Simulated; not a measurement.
# (AlN)2(GaN)2 [0001] superlattice, started as wurtzite: from the cell to its phonons

How does (AlN)2(GaN)2 [0001] superlattice, started as wurtzite vibrate, and is this structure a minimum?

Method: DFT LDA, scalar-relativistic, plane waves, PAW.

Most raw output is cut from this account.

The structure was built from a prototype and need not be the compound's stable phase.

## Step 1: The starting structure

The structure is trigonal, space group P3m1 (No. 156). Conventional cell: a = 3.150 Å, b = 3.150 Å, c = 10.170 Å, α = 90.00°, β = 90.00°, γ = 120.00°. Nearest to Al lie 4 N at 1.91 to 1.93 Å. Ga has 4 N at 1.91 to 1.93 Å nearest. Nearest to Ga lie 4 N at 1.91 to 1.93 Å. Nearest to N lie 4 Al at 1.91 to 1.93 Å. Nearest to N lie 1 Al at 1.91 Å and 3 Ga at 1.93 Å. Farther neighbours and most contacts between anions are not listed.

Coordinates:

```
Al Ga N
1.0
     3.15000    0.00000    0.00000
    -1.57500    2.72798    0.00000
     0.00000    0.00000   10.17000
Al Ga N
2 2 4
Cartesian
  0.0000 1.8187 0.0000
  1.5750 0.9093 2.5425
  0.0000 1.8187 5.0850
  1.5750 0.9093 7.6275
  0.0000 1.8187 1.9069
  1.5750 0.9093 4.4494
  0.0000 1.8187 6.9919
  1.5750 0.9093 9.5344
```

## Step 2: Rough relaxation

A rough relaxation comes first, because large forces or stress need no tight tolerances yet.

Contents of input.yaml:

```yaml
crystal:
  lattice:
    - [3.15, 0.0, 0.0]
    - [-1.575, 2.72798, 0.0]
    - [0.0, 0.0, 10.17]
  atoms:
    - { symbol: Al, position: [0.333333, 0.666667, 0.0] }
    - { symbol: Al, position: [0.666667, 0.333333, 0.25] }
    - { symbol: Ga, position: [0.333333, 0.666667, 0.5] }
    - { symbol: Ga, position: [0.666667, 0.333333, 0.75] }
    - { symbol: "N", position: [0.333333, 0.666667, 0.1875] }
    - { symbol: "N", position: [0.666667, 0.333333, 0.4375] }
    - { symbol: "N", position: [0.333333, 0.666667, 0.6875] }
    - { symbol: "N", position: [0.666667, 0.333333, 0.9375] }
kpoints:
  mp_grid: { grid: [9, 9, 2] }
hamiltonian:
  xc: lda
scf:
  occupations: { method: gaussian, width: 0.1 }
output:
  forces: true
  stress: true
  eigenvalues: true
relax:
  adjacent_minimum: "off"
  f_tol: 0.05
  max_steps: 80
  cell: { stress_tol: 0.5 }
```

Launch:

```
$ dft run input.yaml --threads 4 --pin off --max-ram 14336MiB --backend cpu --events-out ev --progress --plain --runs-dir out
```

Run time: 9.3 s. Hardware: 4 threads of Arm Neoverse V2, shared host; peak memory 0.39 GiB; 35 s of CPU time.

Step by step:

| step | energy less that of the first step (eV) | largest force component (eV/Å) | pressure (GPa) | volume (Å³) |
| --- | --- | --- | --- | --- |
| 1 | 0.0000 | 1.1476 | -4.87 | 87.39 |
| 2 | -0.0886 | 0.5447 | -2.38 | 86.18 |
| 3 | -0.1128 | 0.1263 | 0.22 | 85.08 |
| 4 | -0.1136 | 0.0586 | 0.05 | 85.15 |
| 5 | -0.1139 | 0.0094 | 0.03 | 85.16 |
| 6* | -0.1055 | 0.0097 | -0.12 | 85.16 |

Relaxation steps marked * repeat the geometry before them on a plane-wave basis chosen anew for their cell, so energy and pressure can jump there.

Forces are held to the 6 operations that the run works with; a distortion that breaks them can't arise in this run.

| conventional cell, symmetrised | before | after | change |
| --- | --- | --- | --- |
| a (Å) | 3.150 | 3.121 | -0.9 % |
| b (Å) | 3.150 | 3.121 | -0.9 % |
| c (Å) | 10.170 | 10.098 | -0.7 % |
| volume (Å³/atom) | 10.92 | 10.64 | -2.6 % |

The atoms that moved most (Å, as changes of fractional coordinates times the final cell):

| atom | dx | dy | dz | length |
| --- | --- | --- | --- | --- |
| N8 | 0.000 | 0.000 | 0.074 | 0.074 |
| N6 | 0.000 | 0.000 | -0.053 | 0.053 |
| Al2 | 0.000 | 0.000 | -0.043 | 0.043 |
| Ga3 | 0.000 | 0.000 | -0.034 | 0.034 |
| Ga4 | 0.000 | 0.000 | 0.023 | 0.023 |
| Al1 | 0.000 | 0.000 | 0.017 | 0.017 |
| N7 | 0.000 | 0.000 | 0.011 | 0.011 |
| N5 | 0.000 | 0.000 | 0.006 | 0.006 |

The relaxed structure:

```
Al Ga N
1.0
     3.12053    0.00000    0.00000
    -1.56026    2.70245    0.00000
     0.00000    0.00000   10.09780
Al Ga N
2 2 4
Direct
  0.33333 0.66667 0.00166
  0.66667 0.33333 0.24569
  0.33333 0.66667 0.49660
  0.66667 0.33333 0.75231
  0.33333 0.66667 0.18813
  0.66667 0.33333 0.43225
  0.33333 0.66667 0.68856
  0.66667 0.33333 0.94479
```

A gap read on the k-mesh alone can miss the band edges.

Numbers from this step:

| Quantity | Value |
| --- | --- |
| pressure | -0.1205 GPa |
| gap on the k-mesh | 2.967 eV |
| volume per atom | 10.64 Å³ |
| direct gap on mesh | 2.967 eV |

In this step the volume went from 10.92 to 10.64 Å³/atom.

## Step 3: Bringing the structure to rest

The cell and atoms are relaxed, since residual forces and stress would shift the frequencies.

Contents of input.yaml:

```yaml
crystal:
  lattice:
    - [3.1205257368, 0.0, 0.0]
    - [-1.5602628684, 2.7024545612, 0.0]
    - [0.0, 0.0, 10.0977993704]
  atoms:
    - { symbol: Al, position: [0.3333333333, 0.6666666667, 0.001658186] }
    - { symbol: Al, position: [0.6666666667, 0.3333333333, 0.2456941235] }
    - { symbol: Ga, position: [0.3333333333, 0.6666666667, 0.4965995848] }
    - { symbol: Ga, position: [0.6666666667, 0.3333333333, 0.7523094863] }
    - { symbol: "N", position: [0.3333333333, 0.6666666667, 0.1881343874] }
    - { symbol: "N", position: [0.6666666667, 0.3333333333, 0.4322545552] }
    - { symbol: "N", position: [0.3333333333, 0.6666666667, 0.6885596607] }
    - { symbol: "N", position: [0.6666666667, 0.3333333333, 0.9447900161] }
kpoints:
  mp_grid: { grid: [9, 9, 2] }
hamiltonian:
  xc: lda
scf:
  occupations: { method: gaussian, width: 0.02 }
output:
  forces: true
  stress: true
  eigenvalues: true
relax:
  adjacent_minimum: "off"
  f_tol: 0.005
  max_steps: 80
  cell: { stress_tol: 0.05 }
```

It took 6.2 s on 4 threads; peak memory 0.4 GiB; 22 s of CPU time.

Little changed from the start: no atom moved by 0.005 Å and no cell edge by 0.1 %.

This step gave:

```yaml
pressure: -0.002714 GPa
gap_on_the_k_mesh: 2.970 eV
direct_gap_on_mesh: 2.970 eV
```

In this step the volume went from 10.64 to 10.64 Å³/atom.

## Step 4: Relaxing to small forces for the phonons

Phonons need a cell at rest on their own settings, so the relaxation is repeated with tight tolerances on forces and stress on the k mesh and occupations of the first response run.

Contents of input.yaml:

```yaml
crystal:
  lattice:
    - [3.1197346043, 0.0, 0.0]
    - [-1.5598673021, 2.7017694204, 0.0]
    - [0.0, 0.0, 10.0972121685]
  atoms:
    - { symbol: Al, position: [0.3333333333, 0.6666666667, 0.0016839804] }
    - { symbol: Al, position: [0.6666666667, 0.3333333333, 0.2456833048] }
    - { symbol: Ga, position: [0.3333333333, 0.6666666667, 0.4965970347] }
    - { symbol: Ga, position: [0.6666666667, 0.3333333333, 0.7523237246] }
    - { symbol: "N", position: [0.3333333333, 0.6666666667, 0.1881245005] }
    - { symbol: "N", position: [0.6666666667, 0.3333333333, 0.432194973] }
    - { symbol: "N", position: [0.3333333333, 0.6666666667, 0.6885611609] }
    - { symbol: "N", position: [0.6666666667, 0.3333333333, 0.9448313211] }
kpoints:
  mp_grid: { grid: [9, 9, 2] }
hamiltonian:
  xc: lda
scf:
  occupations: { method: fixed }
output:
  forces: true
  stress: true
  eigenvalues: true
relax:
  adjacent_minimum: "off"
  f_tol: 0.001
  max_steps: 60
  cell: { stress_tol: 0.01 }
```

Elapsed: 3.5 s, on 4 threads; peak memory 0.38 GiB.

Little changed from the start: no atom moved by 0.005 Å and no cell edge by 0.1 %.

The largest force component left is 0.76 meV/Å and the pressure is -0.003 GPa, within the tolerances set. The cell now holds 10.64 Å³/atom.

## Step 5: Zone-centre response

The zone centre is the only wavevector solved here; it holds the modes that light can see, as far as symmetry allows. The response to a homogeneous field gives the Born charges and the dielectric tensor, and its change with displacement the Raman tensors.

Edit input.yaml of step 4 so:

```diff
@@ -21,9 +21,7 @@
 output:
-  forces: true
-  stress: true
   eigenvalues: true
-relax:
-  adjacent_minimum: "off"
-  f_tol: 0.001
-  max_steps: 60
-  cell: { stress_tol: 0.01 }
+phonons:
+  method: dfpt
+  dielectric: true
+  rigid_motions: translations
+  raman: true
```

Elapsed: 12 min, on 4 threads; peak memory 3.1 GiB.

Numbers from this step:

* sum-rule residual before enforcement: 4.21e-5 eV/Å²
* miss of the charge sum rule: 0.009887 e
* estimated error of the dielectric tensor: 0.02070
* estimated error of the Born charges: 0.01742 e
* point group: 3m
* highest optical mode at the zone centre (no LO-TO term): 784.9 cm⁻¹
* lowest optical zone-centre mode: 119.1 cm⁻¹
* mean high-frequency dielectric constant: 5.032
* largest Born charge (third of the trace): 2.702 e
* mean static dielectric constant: 9.236
* top of the zone-centre spectrum with the field: 858.3 cm⁻¹

Without the LO-TO term. Patterns of degenerate modes are one choice out of their space. The modes at Γ (shares of kinetic energy by element, %):

| mode | frequency (cm⁻¹) | symmetry | Al % | Ga % | N % |
| --- | --- | --- | --- | --- | --- |
| 1 | 0.0 | acoustic | 22 | 56 | 22 |
| 2 | 0.0 | acoustic | 22 | 56 | 22 |
| 3 | 0.0 | acoustic | 22 | 56 | 22 |
| 4 | 119.1 | E | 5 | 80 | 15 |
| 5 | 119.1 | E | 5 | 80 | 15 |
| 6 | 138.1 | E | 45 | 29 | 26 |
| 7 | 138.1 | E | 45 | 29 | 26 |
| 8 | 207.9 | E | 65 | 7 | 29 |
| 9 | 207.9 | E | 65 | 7 | 29 |
| 10 | 262.8 | A1 | 8 | 81 | 11 |
| 11 | 296.2 | A1 | 43 | 33 | 24 |
| 12 | 465.1 | A1 | 68 | 17 | 16 |
| 13 | 577.7 | A1 | 16 | 8 | 76 |
| 14 | 578.7 | E | 0 | 15 | 85 |
| 15 | 578.7 | E | 0 | 15 | 85 |
| 16 | 586.8 | E | 0 | 13 | 87 |
| 17 | 586.8 | E | 0 | 13 | 87 |
| 18 | 642.5 | E | 31 | 0 | 69 |
| 19 | 642.5 | E | 31 | 0 | 69 |
| 20 | 652.5 | E | 33 | 0 | 67 |
| 21 | 652.5 | E | 33 | 0 | 67 |
| 22 | 709.5 | A1 | 1 | 0 | 99 |
| 23 | 781.3 | A1 | 19 | 3 | 77 |
| 24 | 784.9 | A1 | 23 | 3 | 75 |

Displacements in mode 4 (119.1 cm⁻¹), the largest set to 1:
```
Al1  0.02  0.18  0.00
Al2 -0.05 -0.49  0.00
Ga3 -0.08 -0.85  0.00
Ga4  0.09  1.00  0.00
N5  -0.04 -0.43  0.00
N6  -0.07 -0.79  0.00
N7   0.08  0.85  0.00
N8   0.02  0.24  0.00
```

Displacements in mode 24 (784.9 cm⁻¹), the largest set to 1:
```
Al1  0.00  0.00  0.16
Al2  0.00  0.00 -0.55
Ga3  0.00  0.00 -0.03
Ga4  0.00  0.00  0.11
N5   0.00  0.00  0.52
N6   0.00  0.00  1.00
N7   0.00  0.00 -0.44
N8   0.00  0.00 -0.75
```

Optical modes at the zone centre, without and with the macroscopic field of the longitudinal modes; each column is sorted by frequency, so a row need not hold one and the same mode. Modes with and without the field, by row:

| rank among optical modes | no field (cm⁻¹) | q along (1, 0, 0) (cm⁻¹) | q along (0, 0, 1) (cm⁻¹) |
| --- | --- | --- | --- |
| 1 | 119.1 | 119.1 | 119.1 |
| 2 | 119.1 | 119.1 | 119.1 |
| 3 | 138.1 | 138.1 | 138.1 |
| 4 | 138.1 | 138.2 | 138.1 |
| 5 | 207.9 | 207.9 | 207.9 |
| 6 | 207.9 | 207.9 | 207.9 |
| 7 | 262.8 | 262.8 | 263.4 |
| 8 | 296.2 | 296.2 | 297.6 |
| 9 | 465.1 | 465.1 | 466 |
| 10 | 577.7 | 577.7 | 578.7 |
| 11 | 578.7 | 578.7 | 578.7 |
| 12 | 578.7 | 585.7 | 586.8 |
| 13 | 586.8 | 586.8 | 586.8 |
| 14 | 586.8 | 607 | 642.5 |
| 15 | 642.5 | 642.5 | 642.5 |
| 16 | 642.5 | 643.9 | 652.5 |
| 17 | 652.5 | 652.5 | 652.5 |
| 18 | 652.5 | 709.5 | 708.3 |
| 19 | 709.5 | 781.3 | 731.5 |
| 20 | 781.3 | 784.9 | 783.6 |
| 21 | 784.9 | 827.5 | 858.3 |

Born charge (rows field, columns displacement) (e), principal values of the symmetric part by kind of site:

| atom | atoms with these values | low | middle | high | mean |
| --- | --- | --- | --- | --- | --- |
| Al1 | 1 | 2.53 | 2.53 | 2.71 | 2.59 |
| Al2 | 1 | 2.51 | 2.51 | 3.08 | 2.70 |
| Ga3 | 1 | 2.58 | 2.58 | 2.65 | 2.60 |
| Ga4 | 1 | 2.37 | 2.58 | 2.58 | 2.51 |
| N5 | 1 | -2.92 | -2.54 | -2.54 | -2.67 |
| N6 | 1 | -2.65 | -2.63 | -2.63 | -2.64 |
| N7 | 1 | -2.57 | -2.57 | -2.48 | -2.54 |
| N8 | 1 | -2.75 | -2.47 | -2.47 | -2.56 |

In full for N5:

```
-2.54  0.00  0.00
 0.00 -2.54  0.00
 0.00  0.00 -2.92
```

High-frequency dielectric tensor:

```
4.98 0.00 0.00
0.00 4.98 0.00
0.00 0.00 5.14
```

Static dielectric tensor (ions relaxed, fixed cell):

```
 8.82  0.00  0.00
 0.00  8.82  0.00
 0.00  0.00 10.06
```

Transverse modes. Lines of the infrared spectrum (strongest = 100):

| position (cm⁻¹) | relative intensity |
| --- | --- |
| 119 | 0.0 |
| 138 | 0.0 |
| 208 | 0.0 |
| 263 | 0.3 |
| 296 | 0.6 |
| 465 | 1.0 |
| 578 | 100 |
| 579 | 78 |
| 587 | 10 |
| 642 | 15 |
| 652 | 97 |
| 710 | 0.3 |
| 781 | 7.7 |
| 785 | 4.6 |

Activity x (w_L - w)^4 (n + 1)/w, 532 nm, 300 K; modes without the macroscopic field alone. Lines of the Raman spectrum (strongest = 100):

| position (cm⁻¹) | relative intensity |
| --- | --- |
| 119 | 12 |
| 138 | 28 |
| 208 | 5.1 |
| 263 | 27 |
| 296 | 12 |
| 465 | 15 |
| 578 | 100 |
| 579 | 39 |
| 587 | 55 |
| 642 | 55 |
| 652 | 18 |
| 710 | 2.8 |
| 781 | 20 |
| 785 | 2.2 |

Static second-order susceptibility (pm/V), twice the coefficient d of second-harmonic generation. Second order susceptibility, by row:

| field along | xx | yy | zz | yz | xz | xy |
| --- | --- | --- | --- | --- | --- | --- |
| x | 0 | 0 | 0 | 0 | -1.7 | -0.34 |
| y | -0.34 | 0.34 | 0 | -1.7 | 0 | 0 |
| z | -1.7 | -1.7 | -2.11 | 0 | 0 | 0 |

Before it was imposed, the acoustic sum rule was missed by 4.2e-5 eV/Å² and the charge sum rule by 0.0099 e. Small misses are needed for a sound result but don't prove that mesh and cutoff are converged. The lowest optical mode is real, 119 cm⁻¹.

The log warns of the k mesh: “the force constants stand on the 9×9×2 k-mesh, whose period is 11.22 times the interband length at k = (0.0000, 0.0000, 0.0000), direct gap 2.970 eV, under 14: take them and everything formed from them as unconverged”.

## Step 6: Another isotope, element Ga, natural mass 69.723 amu

An isotope changes the mass and not the force constants, so no new electronic calculation is needed; the shifts show which modes move this element.

The same force constants with the mass of Ga changed from 69.723 to 70.925 u (phonopy, no LO-TO term). Both lists are sorted by frequency; levels can cross, so a row need not hold one and the same mode. Modes under 3 cm⁻¹ are left out. Isotope shifts, by row:

| q | rank | natural mass (cm⁻¹) | changed mass (cm⁻¹) |
| --- | --- | --- | --- |
| 0 0 0 | 4 | 119.1 | 118.3 |
| 0 0 0 | 5 | 119.1 | 118.3 |
| 0 0 0 | 6 | 138.1 | 137.8 |
| 0 0 0 | 7 | 138.1 | 137.8 |
| 0 0 0 | 8 | 207.9 | 207.8 |
| 0 0 0 | 9 | 207.9 | 207.8 |
| 0 0 0 | 10 | 262.8 | 260.9 |
| 0 0 0 | 11 | 296.2 | 295.4 |
| 0 0 0 | 12 | 465.1 | 464.5 |
| 0 0 0 | 13 | 577.7 | 577.3 |
| 0 0 0 | 14 | 578.7 | 578 |
| 0 0 0 | 15 | 578.7 | 578 |
| 0 0 0 | 16 | 586.8 | 586.1 |
| 0 0 0 | 17 | 586.8 | 586.1 |
| 0 0 0 | 18 | 642.5 | 642.5 |
| 0 0 0 | 19 | 642.5 | 642.5 |
| 0 0 0 | 20 | 652.5 | 652.5 |
| 0 0 0 | 21 | 652.5 | 652.5 |
| 0 0 0 | 22 | 709.5 | 709.5 |
| 0 0 0 | 23 | 781.3 | 781.1 |
| 0 0 0 | 24 | 784.9 | 784.7 |

A mode of this element alone would shift by -0.85 %. The highest zone-centre frequency without the field goes from 784.9 to 784.7 cm⁻¹ (-0.0 %). The product of the frequency ratios over all optical modes at Γ is 0.964; the product rule, (m/m′)^(3k/2) (M′/M)^(3/2) with k = 2 such atoms and M the mass of the cell, gives 0.964.

## Step 7: Another isotope, element N, natural mass 14.007 amu

The same for N, from 14.01 to 15.00 u.

The same force constants with the mass of N changed from 14.007 to 15.000 u (phonopy, no LO-TO term). Both lists are sorted by frequency; levels can cross, so a row need not hold one and the same mode. Modes under 3 cm⁻¹ are left out. Isotope shifts, by row:

| q | rank | natural mass (cm⁻¹) | changed mass (cm⁻¹) |
| --- | --- | --- | --- |
| 0 0 0 | 4 | 119.1 | 118.5 |
| 0 0 0 | 5 | 119.1 | 118.5 |
| 0 0 0 | 6 | 138.1 | 136.9 |
| 0 0 0 | 7 | 138.1 | 136.9 |
| 0 0 0 | 8 | 207.9 | 205.8 |
| 0 0 0 | 9 | 207.9 | 205.8 |
| 0 0 0 | 10 | 262.8 | 261.7 |
| 0 0 0 | 11 | 296.2 | 293.8 |
| 0 0 0 | 12 | 465.1 | 462.6 |
| 0 0 0 | 13 | 577.7 | 562.1 |
| 0 0 0 | 14 | 578.7 | 562.1 |
| 0 0 0 | 15 | 578.7 | 562.9 |
| 0 0 0 | 16 | 586.8 | 569.7 |
| 0 0 0 | 17 | 586.8 | 569.7 |
| 0 0 0 | 18 | 642.5 | 627.6 |
| 0 0 0 | 19 | 642.5 | 627.6 |
| 0 0 0 | 20 | 652.5 | 638 |
| 0 0 0 | 21 | 652.5 | 638 |
| 0 0 0 | 22 | 709.5 | 685.9 |
| 0 0 0 | 23 | 781.3 | 761.1 |
| 0 0 0 | 24 | 784.9 | 765.4 |

A mode of this element alone would shift by -3.37 %. The highest zone-centre frequency without the field goes from 784.9 to 765.4 cm⁻¹ (-2.5 %). The product of the frequency ratios over all optical modes at Γ is 0.679; the product rule, (m/m′)^(3k/2) (M′/M)^(3/2) with k = 4 such atoms and M the mass of the cell, gives 0.679.

## Step 8: Outcome

```json
{
  "space group after relaxation (within 0.01 Å)": "P3m1",
  "volume per atom": "10.6 Å³",
  "gap on the k-mesh": "2.97 eV",
  "highest optical mode at the zone centre (no LO-TO term)": "785 cm⁻¹",
  "top of the zone-centre spectrum with the field": "858 cm⁻¹",
  "lowest optical zone-centre mode": "119 cm⁻¹",
  "mean high-frequency dielectric constant": "5.03",
  "mean static dielectric constant": "9.24",
  "largest Born charge (third of the trace)": "2.70 e",
  "imaginary modes at Γ (the only wavevector solved)": "none"
}
```

The structure is stable against zone-centre distortions, since no mode there is imaginary; runs at other wavevectors are not part of this account. Without the field, the optical modes at Γ span 119 to 785 cm⁻¹. The dispersion is not part of this account. The highest mode in this list at Γ, 784.9 cm⁻¹, is mostly motion of N (75 % of the kinetic energy). With the macroscopic field of the longitudinal modes the top of the zone-centre spectrum lies at 858 cm⁻¹, against 785 cm⁻¹ without it. Lattice motion raises the mean dielectric constant from 5.032 to 9.236. The strongest infrared line is at 578 cm⁻¹. Averaged over orientations, the strongest Raman line at 532 nm and 300 K is at 578 cm⁻¹, among the modes without the field; their longitudinal partners can be Raman active too. With the field response the log warns that the k mesh is coarse for the force constants too, so the frequencies may not be converged. The starting cell was built on a prototype and not taken from a measurement, so the phase need not exist. These are harmonic frequencies at zero temperature: anharmonic shifts, linewidths and thermal expansion are left out.

[Logs are printed without paths, hosts, clocks, repeated set-up lines and the standing remarks that a program may print on its own settings, such as how far it seeks lower states.]

[Hosts, paths, dates, database ids (printed as entryN), source tags and the programs' standing remarks are cut or masked in the printed files.]
